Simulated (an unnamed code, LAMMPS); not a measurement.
# Charge trapping in a frame of liquid Na2CO3 from 1140 K (108 atoms), part 2 of 4

Does an extra electron or hole in a frame of liquid Na2CO3 from 1140 K (108 atoms) stay spread out, or do the atoms trap it?

unnamed code; Kohn-Sham DFT, r2SCAN, PAW (set soft_2), plane waves.

The cell: 18 C, 54 O and 36 Na. The network of bonds at the start is that of the classical potential that made the cell. Sampling is at Γ alone, for a cell whose shortest periodic width is 12 Å. The liquid is relaxed first.

So far. Step 2 (Single point at the start): The r.m.s. force at the start is 2.6 eV/Å.

## (3) Relaxation

With the cell held, the atoms are moved downhill towards a nearby minimum.

Input file input.yaml:

```yaml
crystal:
  lattice:
    - [11.71575, 0.0, 0.0]
    - [0.0, 11.71575, 0.0]
    - [0.0, 0.0, 11.71575]
  atoms:
    [... the 108 atom lines of step 2 ...]
kpoints:
  mp_grid: { grid: [1, 1, 1] }
hamiltonian:
  xc: r2scan
scf:
  occupations: { method: fixed }
output:
  forces: true
relax:
  f_tol: 0.06
  max_steps: 150
```

Command:

```console
dft run input.yaml --threads 8 --pin off --max-ram 15872MiB --backend cpu --events-out ev --progress --plain --runs-dir out
```

Numbers of over 12 decimals in the logs are rounded to 6 here.

The log of the run:

```text
[...]
Crystal: 108 atoms, lattice volume = 1608.090 Å³
Basis set: ecut = 500 eV, 40747 PW (Γ), exchange–correlation on 360×360×360 points (64 copies of the dense FFT grid, shifted against one another)
Bands: 468, of which v1, the nominal top of the filled ones, is band 360 counted from 1 (359 counted from 0)
Symmetry: 1 space group operations
[...]
k-points: 1
[...]
SCF iter   1: F=—  HF=-88847.845080 eV  |F-HF|=—  |Δ(HF+E_count)|=         —  Δρ=1.04e-2  dr2=1.60e0  dr2_τ=1.10e1  ethr=1.77e-3  ⟨swp⟩=5.0  Hψ=1422  notcnv=0  defer=106
[...]
SCF iter   8: F=-88849.184415 eV  HF=-88849.184413 eV  |F-HF|=2.08e-6  |Δ(HF+E_count)|=   9.32e-6  Δρ=1.30e-5  dr2=2.87e-6  dr2_τ=3.79e-7  ethr=2.79e-9  ⟨swp⟩=4.0  Hψ=1150  notcnv=0
SCF 1 converged in 8 iterations: F = -88849.184415 eV  dr2 = 2.87e-6
[...]
relax step   1: F+E_penalty+E_count = -88849.18441507 eV  Δ(F+E_penalty+E_count) = +0.000e0 eV  max|allowed force component| = 1.276e1 eV/Å  Δτ_max = 0.0000 Å  (8 SCF iters, dr2 threshold 9.00e-5 eV, accepted)
[...]
relax step   2: F+E_penalty+E_count = -88864.29857808 eV  Δ(F+E_penalty+E_count) = -1.511e1 eV  max|allowed force component| = 4.296e0 eV/Å  Δτ_max = 0.1948 Å  (7 SCF iters, dr2 threshold 1.00e-4 eV, accepted)
[...]
relax step   3: F+E_penalty+E_count = -88867.56409957 eV  Δ(F+E_penalty+E_count) = -3.266e0 eV  max|allowed force component| = 2.574e0 eV/Å  Δτ_max = 0.1994 Å  (7 SCF iters, dr2 threshold 1.00e-4 eV, accepted)
relax step   4: F+E_penalty+E_count = -88870.28215789 eV  Δ(F+E_penalty+E_count) = -2.718e0 eV  max|allowed force component| = 2.422e0 eV/Å  Δτ_max = 0.1986 Å  (7 SCF iters, dr2 threshold 1.00e-4 eV, accepted)
relax step   5: F+E_penalty+E_count = -88872.09106868 eV  Δ(F+E_penalty+E_count) = -1.809e0 eV  max|allowed force component| = 1.813e0 eV/Å  Δτ_max = 0.1957 Å  (7 SCF iters, dr2 threshold 1.00e-4 eV, accepted)
relax step   6: F+E_penalty+E_count = -88873.11736758 eV  Δ(F+E_penalty+E_count) = -1.026e0 eV  max|allowed force component| = 1.448e0 eV/Å  Δτ_max = 0.1949 Å  (7 SCF iters, dr2 threshold 1.00e-4 eV, accepted)
relax step   7: F+E_penalty+E_count = -88873.97597054 eV  Δ(F+E_penalty+E_count) = -8.586e-1 eV  max|allowed force component| = 9.486e-1 eV/Å  Δτ_max = 0.2000 Å  (7 SCF iters, dr2 threshold 1.00e-4 eV, accepted)
relax step   8: F+E_penalty+E_count = -88874.63598186 eV  Δ(F+E_penalty+E_count) = -6.600e-1 eV  max|allowed force component| = 4.404e-1 eV/Å  Δτ_max = 0.1951 Å  (7 SCF iters, dr2 threshold 1.00e-4 eV, accepted)
relax step   9: F+E_penalty+E_count = -88875.04831625 eV  Δ(F+E_penalty+E_count) = -4.123e-1 eV  max|allowed force component| = 8.840e-1 eV/Å  Δτ_max = 0.1951 Å  (7 SCF iters, dr2 threshold 4.18e-5 eV, accepted)
relax step  10: F+E_penalty+E_count = -88875.39228545 eV  Δ(F+E_penalty+E_count) = -3.440e-1 eV  max|allowed force component| = 8.207e-1 eV/Å  Δτ_max = 0.2000 Å  (7 SCF iters, dr2 threshold 1.00e-4 eV, accepted)
relax step  11: F+E_penalty+E_count = -88875.70390824 eV  Δ(F+E_penalty+E_count) = -3.116e-1 eV  max|allowed force component| = 6.290e-1 eV/Å  Δτ_max = 0.1945 Å  (7 SCF iters, dr2 threshold 1.00e-4 eV, accepted)
relax step  12: F+E_penalty+E_count = -88875.89350405 eV  Δ(F+E_penalty+E_count) = -1.896e-1 eV  max|allowed force component| = 7.358e-1 eV/Å  Δτ_max = 0.2000 Å  (7 SCF iters, dr2 threshold 1.00e-4 eV, accepted)
relax step  13: F+E_penalty+E_count = -88876.10103532 eV  Δ(F+E_penalty+E_count) = -2.075e-1 eV  max|allowed force component| = 4.310e-1 eV/Å  Δτ_max = 0.1955 Å  (7 SCF iters, dr2 threshold 1.00e-4 eV, accepted)
relax step  14: F+E_penalty+E_count = -88876.33512155 eV  Δ(F+E_penalty+E_count) = -2.341e-1 eV  max|allowed force component| = 3.077e-1 eV/Å  Δτ_max = 0.2000 Å  (7 SCF iters, dr2 threshold 6.37e-5 eV, accepted)
relax step  15: F+E_penalty+E_count = -88876.50804088 eV  Δ(F+E_penalty+E_count) = -1.729e-1 eV  max|allowed force component| = 5.655e-1 eV/Å  Δτ_max = 0.1958 Å  (7 SCF iters, dr2 threshold 3.25e-5 eV, accepted)
relax step  16: F+E_penalty+E_count = -88876.64925928 eV  Δ(F+E_penalty+E_count) = -1.412e-1 eV  max|allowed force component| = 4.942e-1 eV/Å  Δτ_max = 0.2000 Å  (7 SCF iters, dr2 threshold 1.00e-4 eV, accepted)
relax step  17: F+E_penalty+E_count = -88876.75766870 eV  Δ(F+E_penalty+E_count) = -1.084e-1 eV  max|allowed force component| = 3.975e-1 eV/Å  Δτ_max = 0.1988 Å  (7 SCF iters, dr2 threshold 1.00e-4 eV, accepted)
relax step  18: F+E_penalty+E_count = -88876.87506052 eV  Δ(F+E_penalty+E_count) = -1.174e-1 eV  max|allowed force component| = 1.511e-1 eV/Å  Δτ_max = 0.2000 Å  (7 SCF iters, dr2 threshold 1.00e-4 eV, accepted)
relax step  19: F+E_penalty+E_count = -88876.91080067 eV  Δ(F+E_penalty+E_count) = -3.574e-2 eV  max|allowed force component| = 7.623e-1 eV/Å  Δτ_max = 0.1990 Å  (10 SCF iters, accepted)
relax step  20: F+E_penalty+E_count = -88876.93678701 eV  Δ(F+E_penalty+E_count) = -2.599e-2 eV  max|allowed force component| = 7.218e-1 eV/Å  Δτ_max = 0.0884 Å  (7 SCF iters, dr2 threshold 8.40e-5 eV, accepted)
[...]
relax step  44: F+E_penalty+E_count = -88878.35738488 eV  Δ(F+E_penalty+E_count) = -4.210e-2 eV  max|allowed force component| = 2.407e-1 eV/Å  Δτ_max = 0.1945 Å  (9 SCF iters, accepted)
[...]
relax step  46: F+E_penalty+E_count = -88878.42003366 eV  Δ(F+E_penalty+E_count) = -4.959e-3 eV  max|allowed force component| = 3.065e-1 eV/Å  Δτ_max = 0.1704 Å  (10 SCF iters, accepted)
relax step  47: F+E_penalty+E_count = -88878.43683574 eV  Δ(F+E_penalty+E_count) = -1.680e-2 eV  max|allowed force component| = 1.167e-1 eV/Å  Δτ_max = 0.0483 Å  (6 SCF iters, dr2 threshold 1.97e-5 eV, accepted)
relax step  48: F+E_penalty+E_count = -88878.46263732 eV  Δ(F+E_penalty+E_count) = -2.580e-2 eV  max|allowed force component| = 6.740e-2 eV/Å  Δτ_max = 0.2000 Å  (10 SCF iters, accepted)
relax step  49: F+E_penalty+E_count = -88878.46721159 eV  Δ(F+E_penalty+E_count) = -4.574e-3 eV  max|allowed force component| = 7.822e-2 eV/Å  Δτ_max = 0.0335 Å  (8 SCF iters, accepted)
relax step  50: F+E_penalty+E_count = -88878.46389775 eV  Δ(F+E_penalty+E_count) = +3.314e-3 eV  max|allowed force component| = 5.139e-1 eV/Å  Δτ_max = 0.1951 Å  (10 SCF iters, rejected (line search))
relax step  51: F+E_penalty+E_count = -88878.48002461 eV  Δ(F+E_penalty+E_count) = -1.281e-2 eV  max|allowed force component| = 3.574e-2 eV/Å  Δτ_max = 0.0975 Å  (9 SCF iters, accepted)
relax step  52: F+E_penalty+E_count = -88878.48759149 eV  Δ(F+E_penalty+E_count) = -7.567e-3 eV  max|allowed force component| = 2.096e-1 eV/Å  Δτ_max = 0.0975 Å  (9 SCF iters, accepted)
relax step  53: F+E_penalty+E_count = -88878.49002114 eV  Δ(F+E_penalty+E_count) = -2.430e-3 eV  max|allowed force component| = 2.899e-1 eV/Å  Δτ_max = 0.0486 Å  (7 SCF iters, dr2 threshold 9.17e-6 eV, accepted)
relax step  54: F+E_penalty+E_count = -88878.49522819 eV  Δ(F+E_penalty+E_count) = -5.207e-3 eV  max|allowed force component| = 2.410e-1 eV/Å  Δτ_max = 0.0278 Å  (5 SCF iters, dr2 threshold 8.41e-5 eV, accepted)
relax step  55: F+E_penalty+E_count = -88878.51484008 eV  Δ(F+E_penalty+E_count) = -1.961e-2 eV  max|allowed force component| = 1.635e-1 eV/Å  Δτ_max = 0.2000 Å  (7 SCF iters, dr2 threshold 4.01e-5 eV, accepted)
relax step  56: F+E_penalty+E_count = -88878.50432422 eV  Δ(F+E_penalty+E_count) = +1.052e-2 eV  max|allowed force component| = 9.251e-1 eV/Å  Δτ_max = 0.1920 Å  (7 SCF iters, dr2 threshold 1.23e-5 eV, rejected (line search))
relax step  57: F+E_penalty+E_count = -88878.53471403 eV  Δ(F+E_penalty+E_count) = -1.987e-2 eV  max|allowed force component| = 1.536e-1 eV/Å  Δτ_max = 0.0960 Å  (9 SCF iters, accepted)
relax step  58: F+E_penalty+E_count = -88878.55244770 eV  Δ(F+E_penalty+E_count) = -1.773e-2 eV  max|allowed force component| = 3.166e-1 eV/Å  Δτ_max = 0.0992 Å  (7 SCF iters, dr2 threshold 1.09e-5 eV, accepted)
relax step  59: F+E_penalty+E_count = -88878.56418628 eV  Δ(F+E_penalty+E_count) = -1.174e-2 eV  max|allowed force component| = 6.807e-1 eV/Å  Δτ_max = 0.1474 Å  (6 SCF iters, dr2 threshold 8.85e-5 eV, accepted)
relax step  60: F+E_penalty+E_count = -88878.60828597 eV  Δ(F+E_penalty+E_count) = -4.410e-2 eV  max|allowed force component| = 6.653e-2 eV/Å  Δτ_max = 0.1494 Å  (7 SCF iters, dr2 threshold 1.00e-4 eV, accepted)
relax step  61: F+E_penalty+E_count = -88878.60764866 eV  Δ(F+E_penalty+E_count) = +6.373e-4 eV  max|allowed force component| = 2.769e-1 eV/Å  Δτ_max = 0.0943 Å  (9 SCF iters, rejected (line search))
relax step  62: F+E_penalty+E_count = -88878.61521337 eV  Δ(F+E_penalty+E_count) = -6.927e-3 eV  max|allowed force component| = 6.979e-2 eV/Å  Δτ_max = 0.0471 Å  (9 SCF iters, accepted)
relax step  63: F+E_penalty+E_count = -88878.61572933 eV  Δ(F+E_penalty+E_count) = -5.160e-4 eV  max|allowed force component| = 2.414e-1 eV/Å  Δτ_max = 0.0648 Å  (9 SCF iters, accepted)
relax step  64: F+E_penalty+E_count = -88878.61844460 eV  Δ(F+E_penalty+E_count) = -2.715e-3 eV  max|allowed force component| = 1.105e-1 eV/Å  Δτ_max = 0.0136 Å  (4 SCF iters, dr2 threshold 5.83e-5 eV, accepted)
[...]
relax step  65: F+E_penalty+E_count = -88878.61996928 eV  Δ(F+E_penalty+E_count) = -1.525e-3 eV  max|allowed force component| = 1.318e-2 eV/Å  Δτ_max = 0.0332 Å  (8 SCF iters, accepted)
[...]
SCF iter   2: F=-88878.619969 eV  HF=-88878.619969 eV  |F-HF|=1.37e-8  |Δ(HF+E_count)|=   7.54e-9  Δρ=9.15e-7  dr2=1.56e-8  dr2_τ=2.96e-9  ethr=1.20e-11  ⟨swp⟩=4.0  Hψ=1257  notcnv=0
SCF 66 converged in 2 iterations: F = -88878.619969 eV  dr2 = 1.56e-8
SCF converged after 2 iterations
Free energy (F): -88878.619969 eV
[...]
Internal energy: -88878.619969 eV  (E = F + TS)
E sigma→0 (E₀):  -88878.619969 eV
Fermi energy:    1.618797 eV
[...]
--- Forces (eV/Å), atoms counted from 1 ---
  atom   1  C      0.01282560    -0.01227273    -0.00198704
  atom   2  O     -0.00064367     0.00730632     0.00005223
  atom   3  O     -0.00357871     0.00167358     0.00160428
  atom   4  O     -0.00900517     0.00475792     0.00165631
  atom   5  C      0.00015280     0.00588205     0.00189539
  atom   6  O      0.00068567     0.00014826    -0.00115983
  atom   7  O     -0.00755319     0.00052489    -0.00033309
  atom   8  O      0.00214081    -0.00005801    -0.00100905
  atom   9  C     -0.00370724    -0.00736165     0.01317545
  atom  10  O      0.00217790     0.00061375    -0.00073667
  atom  11  O      0.00468102     0.00204481    -0.00922881
  atom  12  O      0.00404647    -0.00357624    -0.00328532
  atom  13  C      0.00081671     0.01023296    -0.00308108
  atom  14  O      0.00335743    -0.00090860    -0.00075731
[...]
atom 107  Na     0.00183951     0.00189909     0.00410638
  atom 108  Na    -0.00237730    -0.00112644     0.00503510
  max |Σ_I F_I| component: 3.02e-4 eV/Å
--- Relaxed structure (65 steps of the walk, 61 accepted, 0 SCFs on fresh bases) ---
  F+E_penalty+E_count = -88878.61996928 eV   max|allowed force component| = 1.318e-2 eV/Å
  atoms:
    - { symbol: C, position: [0.309574, 0.055619, 0.640532] }
    - { symbol: O, position: [0.409551, 0.091198, 0.611683] }
    - { symbol: O, position: [0.295019, -0.050776, 0.667409] }
    - { symbol: O, position: [0.223120, 0.123510, 0.643077] }
[...]
- { symbol: Na, position: [0.431686, 0.117943, 0.415294] }
```

Wall time 44 min (8 threads of Arm Neoverse N1, shared host); peak memory 4.6 GiB.

The relaxation converged after 65 steps, 29.4 eV below its start, with a largest force component of 0.013 eV/Å.

(Part 2 of 4 ends here.)

[Logs are printed without paths, hosts, clocks, repeated set-up lines and the standing remarks that a program may print on its own settings, such as how far it seeks lower states.]

[Hosts, paths, dates, database ids (printed as entryN), source tags and the programs' standing remarks are cut or masked in the printed files.]
